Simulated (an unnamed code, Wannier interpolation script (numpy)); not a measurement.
# 1T MnSTe monolayer: intrinsic Hall effects

Wanted: a Wannier model of 1T MnSTe monolayer with spin–orbit coupling, checked against the run, and its Hall response.

Main program and level: unnamed code; PBE, plane waves, spinors with spin–orbit coupling; Wannier interpolation.

**1. The structure**

The cell holds 3 atoms: 1 Mn, 1 S and 1 Te. Cell: a = 3.574 Å, b = 3.574 Å, c = 15.970 Å, α = 90.0°, β = 90.0°, γ = 120.0°. own sheet built from covalent radii, 13 A of vacuum; start for a relaxation. Vacuum lies along c.

 

**2. Coarse relaxation**

The built sheet is only a guess, so atoms and in-plane cell are relaxed first, cheaply: no spin–orbit coupling and a coarse mesh. The height of the cell is held.

Contents of input.yaml:

```yaml
crystal:
  lattice:
    - [3.57406, 0.0, 0.0]
    - [-1.78703, 3.095227, 0.0]
    - [0.0, 0.0, 15.97]
  atoms:
    - { symbol: Mn, position: [0.0, 0.0, 0.51159625], spin: 4.0 }
    - { symbol: S, position: [0.33333333, 0.66666667, 0.58725376] }
    - { symbol: Te, position: [0.66666667, 0.33333333, 0.40114999] }
magnetization:
  spin_polarized: true
kpoints:
  mp_grid: { grid: [6, 6, 1] }
scf:
  occupations: { method: fermi_dirac, width: 0.05 }
  max_iter: 100
  lower_state_search: "off"
hamiltonian:
  xc: pbe
  pseudopotentials: { kind: paw, paw: { folder: soft_1 } }
relax:
  adjacent_minimum: "off"
  f_tol: 0.05
  max_steps: 40
  cell: { fix: [c, alpha, beta] }
```

Run with:

```
> dft run input.yaml --threads 4 --pin off --max-ram 10240MiB --backend cpu --events-out ev --progress --plain --runs-dir out
```

Numbers of over 12 decimals in the logs are rounded to 6 here.

Output:

```text
Engine: dft, x86_64-unknown-linux-gnu
Pseudopotentials: kind: paw
Pseudopotential: Mn, paw, valence charge 15, recommended cutoff 420 eV (normal), soft_1/Mn.paw
Pseudopotential: S, paw, valence charge 6, recommended cutoff 420 eV (normal), soft_1/S.paw
Pseudopotential: Te, paw, valence charge 16, recommended cutoff 420 eV (normal), soft_1/Te.paw
[...]
F+E_penalty+E_count = -11782.03816109 eV   max|allowed force component| = 6.030e-3 eV/Å   (the final SCF, on the basis selected at the relaxed cell)
  cell:  # Å, volume = 175.1647 Å³
    - [3.558816, 0, 0]
    - [-1.779408, 3.082025, 0]
    - [0, 0, 15.97]
  atoms:
    - { symbol: Mn, position: [0, 0, 0.512213] }
    - { symbol: S, position: [0.333333, 0.666667, 0.583341] }
    - { symbol: Te, position: [0.666667, 0.333333, 0.404446] }
[key lines of the parts left out:]
SCF converged after 8 iterations
Magnetization: 2.9835 μB (19.9918 up, 17.0082 down)
Free energy (F): -11782.038161 eV
Fermi energy:    0.614112 eV
P = ⅓ Tr σ = -0.0140 GPa (-0.140 kbar)
```

Wall time 7.6 s (4 threads of Intel Xeon Platinum 8488C (Sapphire Rapids), shared host); peak memory 0.49 GiB; 24 s of CPU time.

Relaxation path:

```csv
step,energy less that of the first step (eV),largest force component (eV/Å),pressure (GPa),volume (Å³)
1,0.0000,0.5679,-0.94,176.67
2,-0.0235,0.3793,0.09,177.46
3,-0.0328,0.0614,-0.12,175.78
4,-0.0333,0.0059,-0.02,175.16
5*,-0.0330,0.0060,-0.01,175.16
```

Relaxation steps marked * repeat the geometry before them on a plane-wave basis chosen anew for their cell, so energy and pressure can jump there.

Forces are held to the 6 operations that the run works with; a distortion that breaks them can't arise in this run.

```csv
cell as run,before,after,change
a (Å),3.574,3.559,-0.4 %
b (Å),3.574,3.559,-0.4 %
```

The atoms that moved most (Å, along periodic axes as changes of fractional coordinates times the final cell, across vacuum about the mean position):

```csv
atom,dx,dy,dz,length
S2,0.000,0.000,-0.062,0.062
Te3,0.000,0.000,0.053,0.053
Mn1,0.000,0.000,0.010,0.010
```

Final coordinates:

```xyz
3
Lattice="3.5588 0.0000 0.0000 -1.7794 3.0820 0.0000 0.0000 0.0000 15.9700" Properties=species:S:1:pos:R:3
Mn    0.0000    0.0000    8.1800
S     0.0000    2.0547    9.3160
Te    1.7794    1.0273    6.4590
```

**3. Relaxation**

A finer mesh and a tighter force limit carry the relaxation on; a new start also renews the basis for the changed cell.

input.yaml, the sections that differ from step 2:

```yaml
crystal:
  lattice:
    - [3.5588157758, 0.0, 0.0]
    - [-1.7794078879, 3.0820248692, 0.0]
    - [0.0, 0.0, 15.97]
  atoms:
    - { symbol: Mn, position: [0.0, 0.0, 0.5122128473], spin: 4.0 }
    - { symbol: S, position: [0.3333333333, 0.6666666667, 0.5833407141] }
    - { symbol: Te, position: [0.6666666667, 0.3333333333, 0.4044464386] }
kpoints:
  mp_grid: { grid: [8, 8, 1] }
relax:
  adjacent_minimum: "off"
  f_tol: 0.01
  max_steps: 60
  cell: { fix: [c, alpha, beta] }
# magnetization, scf, hamiltonian: as in step 2
```

Output:

```text
[...]
Crystal: 3 atoms, lattice volume = 175.165 Å³
Basis set: ecut = 420 eV, 3395 PW (Γ), exchange–correlation on 48×48×216 points (8 copies of the dense FFT grid, shifted against one another)
Bands: 25, of which v1, the nominal top of the filled ones, is band 19 counted from 1 (18 counted from 0)
Symmetry: 6 space group operations
[...]
P = ⅓ Tr σ = -0.0146 GPa (-0.146 kbar)
--- Relaxed structure (4 steps of the walk, 4 accepted, 1 SCFs on fresh bases) ---
[...]
cell:  # Å, volume = 173.5603 Å³
    - [3.542480, 0.0, 0]
    - [-1.771240, 3.067878, 0]
    - [0, 0, 15.97]
  atoms:
    - { symbol: Mn, position: [0, 0, 0.512733] }
    - { symbol: S, position: [0.333333, 0.666667, 0.584407] }
    - { symbol: Te, position: [0.666667, 0.333333, 0.402860] }
[key lines of the parts left out:]
SCF converged after 8 iterations
Magnetization: 3.0531 μB (20.0265 up, 16.9735 down)
Free energy (F): -11782.066048 eV
Fermi energy:    0.568219 eV
```

It took 7.8 s on 4 threads; peak memory 0.52 GiB.

The steps of the relaxation:

| step | energy less that of the first step (eV) | largest force component (eV/Å) | pressure (GPa) | volume (Å³) |
| --- | --- | --- | --- | --- |
| 1 | 0.0000 | 0.1808 | 0.07 | 175.16 |
| 2 | -0.0011 | 0.1830 | -0.26 | 173.49 |
| 3 | -0.0038 | 0.0139 | -0.05 | 173.76 |
| 4 | -0.0039 | 0.0057 | -0.01 | 173.56 |
| 5* | -0.0035 | 0.0057 | -0.01 | 173.56 |

Relaxation steps marked * repeat the geometry before them on a plane-wave basis chosen anew for their cell, so energy and pressure can jump there.

The run keeps the 6 symmetry operations that it works with, so distortions that break them were not tested.

```
cell as run  before  after  change
      a (Å)   3.559  3.542  -0.5 %
      b (Å)   3.559  3.542  -0.5 %
```

The atoms that moved most (Å, along periodic axes as changes of fractional coordinates times the final cell, across vacuum about the mean position):

```csv
atom,dx,dy,dz,length
Te3,0.000,0.000,-0.025,0.025
S2,0.000,0.000,0.017,0.017
Mn1,0.000,0.000,0.008,0.008
```

The relaxed structure:

```xyz
3
Lattice="3.5425 0.0000 0.0000 -1.7712 3.0679 0.0000 0.0000 0.0000 15.9700" Properties=species:S:1:pos:R:3
Mn    0.0000    0.0000    8.1883
S     0.0000    2.0453    9.3330
Te    1.7712    1.0226    6.4337
```

The relaxations use PAW potentials, the runs below norm-conserving ones.

**4. SCF on spinors**

Without spin–orbit coupling the anomalous Hall conductivity of a collinear magnet vanishes, so the run uses two-component states. It also sets the energy scale for the windows of the Wannier step. With the coupling on, the direction of the moments lowers the symmetry and decides which components may be finite. A path through the zone is solved too, as a test for the model.

Starting order: parallel moments, majority spin along (0.00, 0.00, 1.00).

Contents of input.yaml:

```yaml
crystal:
  lattice:
    - [3.5424800614, 0.0, 0.0]
    - [-1.7712400307, 3.0678777256, 0.0]
    - [0.0, 0.0, 15.97]
  atoms:
    - { symbol: Mn, position: [0.0, 0.0, 0.5127326946], spin: 4.0, spin_axis: [0.0, 0.0, 1.0] }
    - { symbol: S, position: [0.3333333333, 0.6666666667, 0.5844070705] }
    - { symbol: Te, position: [0.6666666667, 0.3333333333, 0.4028602349] }
kpoints:
  mp_grid: { grid: [7, 7, 1] }
  band_path:
    path:
      - [0.0, 0.0, 0.0]
      - [0.5, 0.0, 0.0]
      - [0.3333333333, 0.3333333333, 0.0]
      - [0.0, 0.0, 0.0]
    npoints: 15
scf:
  occupations: { method: fermi_dirac, width: 0.05 }
  n_extra_bands: 11
  max_iter: 120
  lower_state_search: "off"
hamiltonian:
  xc: pbe
  pseudopotentials: { kind: nc_fr }
magnetization:
  noncollinear: true
  spin_orbit: true
basis:
  ecutwfc: 1040.0
output:
  write_bands: true
  eigenvalues: true
checkpoint:
  write: ck
```

Output:

```text
Warning: basis.ecutwfc = 1040 eV is below the records' recommended 1306.14654 eV, and the density's cutoff is lower with it unless basis.ecutrho_ratio is high enough to keep the records' density cutoff: compare with a run at a higher cutoff
[...]
Crystal: 3 atoms, lattice volume = 173.560 Å³
Basis set: ecut = 1040 eV, 13223 PW (Γ)
Bands: 48, of which v1, the nominal top of the filled ones, is band 37 counted from 1 (36 counted from 0)
Symmetry: 3 space group operations + 3 with time reversal
[...]
k-points: 12 of 49 (time reversal used)
Projection manifold: j_resolved (fully-relativistic pseudo-atomic orbitals)
[...]
Starting moments: Σ|m| = 4 μB on 1 of 3 sites
[...]
SCF iter   1: F=—  HF=-6114.984397 eV  |F-HF|=—  |Δ(HF+E_count)|=         —  Δρ=7.02e-2  dr2=7.09e0  dr2_m=1.96e0  ethr=3.10e-3  |M|=3.08e0 ∫|m|=3.63e0 μB  |m|>n=1.0e-1 m-floor=1.0e-1 τ_xc=0.0e0 mc-row=1.0e-1  β_m=0.30  ⟨swp⟩=14.2  Hψ=3745  notcnv=0  defer=6
[...]
spin=Noncollinear: Resta preconditioning applied to the charge; magnetization (m_x, m_y, m_z) channels mix plain (no charge-response kernel on spin).
SCF iter   2: F=—  HF=-6114.760701 eV  |F-HF|=—  |Δ(HF+E_count)|=   2.24e-1  Δρ=5.65e-2  dr2=2.47e0  dr2_m=1.27e0  ethr=3.10e-3  |M|=3.09e0 ∫|m|=3.61e0 μB  |m|>n=8.9e-2 m-floor=9.0e-2 τ_xc=6.0e-3 mc-row=9.0e-2 uncertified=38  β_m=0.30  ⟨swp⟩=3.9  Hψ=1048  notcnv=0  defer=29
[...]
SCF iter   6: F=—  HF=-6114.696517 eV  |F-HF|=—  |Δ(HF+E_count)|=   2.46e-3  Δρ=2.98e-3  dr2=5.88e-3  dr2_m=3.55e-3  ethr=3.38e-5  |M|=3.06e0 ∫|m|=3.58e0 μB  |m|>n=3.1e-2 m-floor=6.2e-2 τ_xc=1.5e-2 mc-row=6.2e-2 uncertified=49337  β_m=0.30  ⟨swp⟩=2.7  Hψ=1039  notcnv=0  defer=25
[...]
spin-set hold released at iteration 6 (site moments contracting): the magnetisation degrees of freedom join the quasi-Newton model from the next iteration; the mixer history was flushed
SCF iter   7: F=—  HF=-6114.697933 eV  |F-HF|=—  |Δ(HF+E_count)|=   1.42e-3  Δρ=2.29e-3  dr2=1.22e-2  dr2_m=2.11e-3  ethr=1.59e-5  |M|=3.07e0 ∫|m|=3.59e0 μB  |m|>n=1.1e-1 m-floor=1.1e-1 τ_xc=1.6e-2 mc-row=1.1e-1 uncertified=30523  β_m=0.25  ⟨swp⟩=2.0  Hψ=752  notcnv=0  defer=25
[...]
SCF iter  16: F=-6114.697956 eV  HF=-6114.697956 eV  |F-HF|=2.86e-8  |Δ(HF+E_count)|=   2.90e-8  Δρ=2.45e-6  dr2=3.28e-8  dr2_m=2.58e-9  ethr=4.88e-11  |M|=3.05e0 ∫|m|=3.54e0 μB  |m|>n=0.0e0 m-floor=0.0e0 τ_xc=2.2e-2 mc-row=0.0e0 uncertified=3055  ⟨swp⟩=2.0  Hψ=1945  notcnv=0
SCF 1 converged in 16 iterations: F = -6114.697956 eV  dr2 = 3.28e-8
NSCF: frozen V_eff on 46 k-points
SCF converged after 16 iterations
Magnetization: |M| = 3.0545 μB,  M = (-0.0000, +0.0000, +3.0545) μB
Absolute magnetization: 3.5432 μB (∫|m|)
  site 0: m = (-0.0000, +0.0000, +2.9481) μB, |m| = 2.9481 μB  (R = 0.97 Å)
  site 1: m = (-0.0000, -0.0000, -0.0081) μB, |m| = 0.0081 μB  (R = 0.97 Å)
  site 2: m = (-0.0000, -0.0000, -0.1059) μB, |m| = 0.1059 μB  (R = 1.11 Å)
Free energy (F): -6114.697956 eV
[...]
Internal energy: -6114.688478 eV  (E = F + TS)
E sigma→0 (E₀):  -6114.693217 eV
Entropy (-TS):   -0.009478 eV (-3.159 meV/atom)
Fermi energy:    0.774816 eV
[...]
--- Band table (eV; the first three rows and the last of 12) ---
  k-point 0: bands = [... 33 lower, 0.7989, 0.8492, 0.9434, 1.1423, 1.2857, 1.6778, 1.8417, 2.6076, ... 7 higher]
  k-point 1: bands = [... 33 lower, -0.3231, 0.3075, 0.3848, 0.7895, 1.1565, 1.5531, 1.8068, 2.1462, ... 7 higher]
  k-point 2: bands = [... 33 lower, -0.8568, -0.5037, -0.2699, 0.0572, 0.9883, 1.0327, 1.7455, 1.8505, ... 7 higher]
  k-point 11: bands = [... 33 lower, -1.7155, -1.5061, -1.3812, -0.8450, 0.4915, 1.3567, 1.5089, 1.6965, ... 7 higher]
```

Wall time 64 s (4 threads); peak memory 2.4 GiB.

Numbers from this step:

* Fermi energy: 0.7748 eV
* magnetization: 3.055 μB

Spin moment about the atom, smooth weight 0.5 Å wide by atom:

```csv
atom,x (μB),y (μB),z (μB),size
Mn1,0.00,0.00,2.89,2.89
S2,0.00,0.00,0.08,0.08
Te3,0.00,0.00,-0.08,0.08
```

The run ends ferromagnetic, in the typed pattern.

The cutoff lies under the one recommended for these potentials, to save time; total energies need not be converged at it.

**5. Topological invariants**

The run restarts from the converged density, follows the filled states over planes of the zone, and reads parities where the symmetry of the state allows it.

input.yaml, the sections that differ from step 4:

```yaml
kpoints:
  mp_grid: { grid: [7, 7, 1] }
checkpoint:
  read: ck
output:
  topological_invariants: true
# crystal, scf, hamiltonian, magnetization, basis: as in step 4
```

Output:

```text
[...]
Crystal: 3 atoms, lattice volume = 173.560 Å³
Basis set: ecut = 1040 eV, 13223 PW (Γ)
Bands: 48, of which v1, the nominal top of the filled ones, is band 37 counted from 1 (36 counted from 0)
Symmetry: 3 space group operations + 3 with time reversal
[...]
k-points: 12 of 49 (time reversal used)
[...]
smallest direct gap kept (no minimum is searched for): 0.1433 eV, known to 2.6e-4 eV, at k = (0.0000, 0.0000, 0.0000) in reciprocal vectors
  plane       C
  k3 = 0      –   in a cell that reaches it, or an image of one, bands 37 and 38 are not found separated: smallest gap kept 0.1433 eV, known to 2.6e-4 eV, at k = (0.0000, 0.0000, 0.0000) in reciprocal vectors
[key lines of the parts left out:]
Converged-ψ floor refinement (derivative, response, wavefunction or occupation consumer): ⟨swp⟩=9.6  Hψ=2763  notcnv=0
SCF converged after 3 iterations
Magnetization: |M| = 3.0545 μB,  M = (-0.0000, -0.0000, +3.0545) μB
Free energy (F): -6114.697956 eV
Fermi energy:    0.774819 eV
```

Run time: 63 s. Hardware: 4 threads; peak memory 2.5 GiB; 3.8 min of CPU time.

Planes of the zone:

| normal | place | result |
| --- | --- | --- |
| b3 | centre | bands touch or are unresolved |

The lowest 37 bands and the next ones touch, or come too close for this mesh to tell, so no index of the whole zone is read.

**6. Overlaps and projections**

The dense sums are done on a tight-binding model made from this coarse mesh. The frozen window covers the Fermi energy, where the model has to be best; the outer window reaches high to give the trial orbitals states to project on.

Trial orbitals: Mn 4s, Mn 3d, S 3s, S 3p, Te 5s and Te 5p (28 spinor functions). The windows are counted from the Fermi energy of the run before: outer to 10.4 eV above it, frozen to 3.0 eV.

input.yaml, the sections that differ from step 5:

```yaml
checkpoint:
  read: ck
  post_process_only: true
output:
  wannier:
    kmesh: [5, 5, 1]
    projections:
      - { species: Mn, l: s, shell: 4 }
      - { species: Mn, l: d, shell: 3 }
      - { species: S, l: s, shell: 3 }
      - { species: S, l: p, shell: 3 }
      - { species: Te, l: s, shell: 5 }
      - { species: Te, l: p, shell: 5 }
    seedname: w
    disentanglement:
      window: [-13.25, 11.2]
      frozen_window: [-13.25, 3.77]
      conv_tol: 1.0e-07
      mix: 0.5
    minimise: true
    stability_check: false
    conv_tol: 1.0e-05
    max_iter: 1500
    write_tb: true
    ahc: { kmesh: [15, 15, 1], sigma_tolerance_s_per_cm: 10.0 }
# crystal, kpoints, scf, hamiltonian, magnetization, basis: as in step 5
```

Output:

```text
[...]
Crystal: 3 atoms, lattice volume = 173.560 Å³
Basis set: ecut = 1040 eV, 13223 PW (Γ)
Bands: 48, of which v1, the nominal top of the filled ones, is band 37 counted from 1 (36 counted from 0)
Symmetry: 3 space group operations + 3 with time reversal
[...]
k-points: 12 of 49 (time reversal used)
Projection manifold: j_resolved (fully-relativistic pseudo-atomic orbitals)
[...]
SCF 1: post-processed at a frozen density
[...]
WARN: eigensolver did not converge (k=0): 2 band(s) unlocked after 20 sweeps at ethr=1.13e-12 eV (storage-precision floor; scheduled 1.00e-12 eV) (lowest unlocked band 46, counted from 0; max residual 4.70e-3 eV among the unlocked bands, 4.70e-3 eV over every band; other slots of this pass that fall short are told together in one closing line; warning suppressed until the next SCF loop or pass starts)
WARN: eigensolver did not converge in 9 slots of this pass, the one above among them; of largest residual over every band (k=5): 4 band(s) unlocked (lowest unlocked band 44, counted from 0; max residual 1.61e-2 eV among the unlocked bands, 1.61e-2 eV over every band); of lowest unlocked band (k=1): band 44
the Wannier pass solved 9 of the 25 points of its mesh, and has the states at the others by symmetry: states obtained by the crystal's operations at points that were solved too leave a residual of 3.48e-13 eV (read by the count's bands and the next), within 1.11e-5 eV
[...]
post-processed at a frozen density (a non-self-consistent diagonalisation pass)
Frozen density: held to its close (this run's Kohn–Sham map moves it by 0.998 times the closing residual that it is held to, a close tighter than 2.5e-8 e/Å³ being held as that figure; up to 4 times is held)
Magnetization: |M| = 3.0545 μB,  M = (-0.0000, +0.0000, +3.0545) μB
Absolute magnetization: 3.5432 μB (∫|m|)
  site 0: m = (+0.0000, +0.0000, +2.9481) μB, |m| = 2.9481 μB  (R = 0.97 Å)
  site 1: m = (-0.0000, -0.0000, -0.0081) μB, |m| = 0.0081 μB  (R = 0.97 Å)
  site 2: m = (-0.0000, -0.0000, -0.1059) μB, |m| = 0.1059 μB  (R = 1.11 Å)
Free energy (F): -6114.697956 eV
[...]
Internal energy: -6114.688478 eV  (E = F + TS)
E sigma→0 (E₀):  -6114.693217 eV
Entropy (-TS):   -0.009478 eV (-3.159 meV/atom)
Fermi energy:    0.774816 eV
[...]
--- Band table (eV; the first three rows and the last of 12) ---
  k-point 0: bands = [... 33 lower, 0.7989, 0.8492, 0.9434, 1.1423, 1.2857, 1.6778, 1.8417, 2.6076, ... 7 higher]
  k-point 1: bands = [... 33 lower, -0.3231, 0.3075, 0.3848, 0.7895, 1.1565, 1.5531, 1.8068, 2.1462, ... 7 higher]
  k-point 2: bands = [... 33 lower, -0.8568, -0.5037, -0.2699, 0.0572, 0.9883, 1.0327, 1.7455, 1.8505, ... 7 higher]
  k-point 11: bands = [... 33 lower, -1.7155, -1.5061, -1.3812, -0.8450, 0.4915, 1.3567, 1.5089, 1.6965, ... 7 higher]
Wannier search: line search 1 of at most 1500: gauge-dependent spread (as the search counts it) 15.7261555 Å², largest recent change 4.1e0 Å² against conv_tol 1.0e-5 Å², 0 stops escaped
[...]
WARN: <dir> 212 periodic images of 210 elements of H(R) lie 4.88e-4 to 1.95e-3 Å beyond their element's nearest image, near the 9.77e-4 Å window within which an element is shared among its images; whether they share it moves the interpolated H(k) by 2.1e-1 eV (Frobenius norm, root mean square over the Brillouin zone); at the model's own mesh points H(k) does not change
```

Elapsed: 54 s, on 4 threads; peak memory 2 GiB.

Read from the output:

* gauge-invariant spread: 32.28 Å²
* total spread: 39.88 Å²
* line searches of the spread: 339
* subspace iterations: 644

w.ahc.toml

```text
mesh = [15, 15, 1]
sigma_tolerance_s_per_cm = 10.0
# the errors of sigma are of its sum over the zone: they say nothing of the Wannier model that is summed
dis_n_iter = 644
dis_converged = true
minimise_n_iter = 339
minimise_converged = true
minimise_end = "settled"
b_vectors_match_mmn = true
fermi_source = "both-meshes"

[[fermi]]
fermi_ev = 0.7371
sigma_source = "wannier-interpolation"
sigma_s_per_cm = [0.0067, 0.6892, -110.9309]

[fermi.scan]
fermi_ev = 0.7371
bz_sum = "stratified"
sigma_s_per_cm = [0.0067, 0.6892, -110.9309]
sigma_error_s_per_cm = [0.5668, 0.4206, 5.5201]
stratified_sigma_s_per_cm = [0.0067, 0.6892, -110.9309]
stratified_standard_error_s_per_cm = [0.5668, 0.4206, 5.5201]
near_crossing_error_s_per_cm = 4.7802
filled_states_min_max = [15, 20]
cells_refined = 0

[fermi.scan.terms_ang2]
omega_bar = [-0.0004, -0.0005, 0.0223]
d_a = [0.0004, -0.0043, -0.0036]
d_d = [0.0000, 0.0000, 0.7721]
```

The run warns that some states missed the solver's threshold; the test on the path below shows whether that reached the model.

[end of part 1 of 2]

[Logs and program files are shortened in this print: banners, set-up blocks, solver, clock and traceback lines can be left out without a mark of their own.]

[Logs are printed without paths, hosts, clocks, repeated set-up lines and the standing remarks that a program may print on its own settings, such as how far it seeks lower states.]

[Hosts, paths, dates, database ids (printed as entryN), source tags and the programs' standing remarks are cut or masked in the printed files.]

[Where a cell is said to come from a database of computed structures, the database is the Materials Project.]

[Lattice constants of own cells that a recipe calls measured were typed without a cited source.]
